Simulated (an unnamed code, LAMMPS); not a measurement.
**A faulty run on liquid aqueous KCl at 333 K (171 atoms)**

Program: the unnamed code. The cell: 53 O, 106 H, 6 K and 6 Cl.

Contents of input.yaml:

```yaml
crystal:
  lattice:
    - [12.48006, 0.0, 0.0]
    - [0.0, 12.48006, 0.0]
    - [0.0, 0.0, 12.48006]
  atoms:
    - { symbol: O, position: [0.09035, 0.59806, 0.19121] }
    - { symbol: H, position: [0.01313, 0.6183, 0.19815] }
    - { symbol: H, position: [0.11061, 0.54901, 0.25124] }
    - { symbol: O, position: [0.3921, 0.9084, 0.13056] }
    - { symbol: H, position: [0.33619, 0.85149, 0.13809] }
    - { symbol: H, position: [0.37931, 0.96577, 0.18502] }
    - { symbol: O, position: [0.93229, 0.86146, 0.13875] }
    - { symbol: H, position: [0.91051, 0.78546, 0.1518] }
    - { symbol: H, position: [0.8929, 0.88996, 0.07505] }
    - { symbol: O, position: [0.33104, 0.36897, 0.25305] }
    - { symbol: H, position: [0.39523, 0.41443, 0.2683] }
    - { symbol: H, position: [0.26512, 0.40616, 0.27932] }
    - { symbol: O, position: [0.00448, 0.93888, 0.35496] }
    - { symbol: H, position: [0.94052, 0.90884, 0.39274] }
    - { symbol: H, position: [0.99376, 0.93333, 0.27574] }
    - { symbol: O, position: [0.24605, 0.62157, 0.66311] }
    - { symbol: H, position: [0.25646, 0.66811, 0.72751] }
    - { symbol: H, position: [0.26198, 0.66371, 0.59685] }
    [... 147 atom lines left out ...]
    - { symbol: Cl, position: [0.71703, 0.16001, 0.71429] }
    - { symbol: Cl, position: [0.85022, 0.67019, 0.79764] }
    - { symbol: Cl, position: [0.86124, 0.62776, 0.17128] }
    - { symbol: Cl, position: [0.64432, 0.06467, 0.35655] }
    - { symbol: Cl, position: [0.13117, 0.11617, 0.66702] }
    - { symbol: Cl, position: [0.12952, 0.46221, 0.39449] }
kpoints:
  mp_grid: { grid: [2, 1, 1] }
hamiltonian:
  xc: hse06
scf:
  occupations: { method: fixed }
  eigensolver: { kind: { support_functions: { accuracy: low } } }
  max_iter: 60
output:
  forces: true
```

Command:

```bash
> dft run input.yaml --threads 11 --pin off --max-ram 102400MiB --backend cuda --events-out ev --progress --plain --runs-dir out
```

What it wrote:

```text
Error: scf.eigensolver.kind.support_functions with hamiltonian.xc: <hybrid> without kpoints.mp_grid.grid: [1, 1, 1] (or any other sampling of one point, a kspacing among them) — on support functions exact exchange is summed at the zone centre alone; use one point without a shift, or scf.eigensolver.kind: auto
```

Run time: 0.05 s. Hardware: 11 threads of AMD EPYC 7R13 (Zen 3), shared host; peak memory 0.045 GiB.

What is at fault here, and what would mend it?

A hybrid on a k-mesh with support functions: hamiltonian.xc = "hse06", kpoints.mp_grid.grid = [2, 1, 1] and support_functions.accuracy = "low".

The fix is to run the hybrid at Γ alone.

The program refused it before any cycle.

[Logs are printed without paths, hosts, clocks, repeated set-up lines and the standing remarks that a program may print on its own settings, such as how far it seeks lower states.]

[Hosts, paths, dates, database ids (printed as entryN), source tags and the programs' standing remarks are cut or masked in the printed files.]
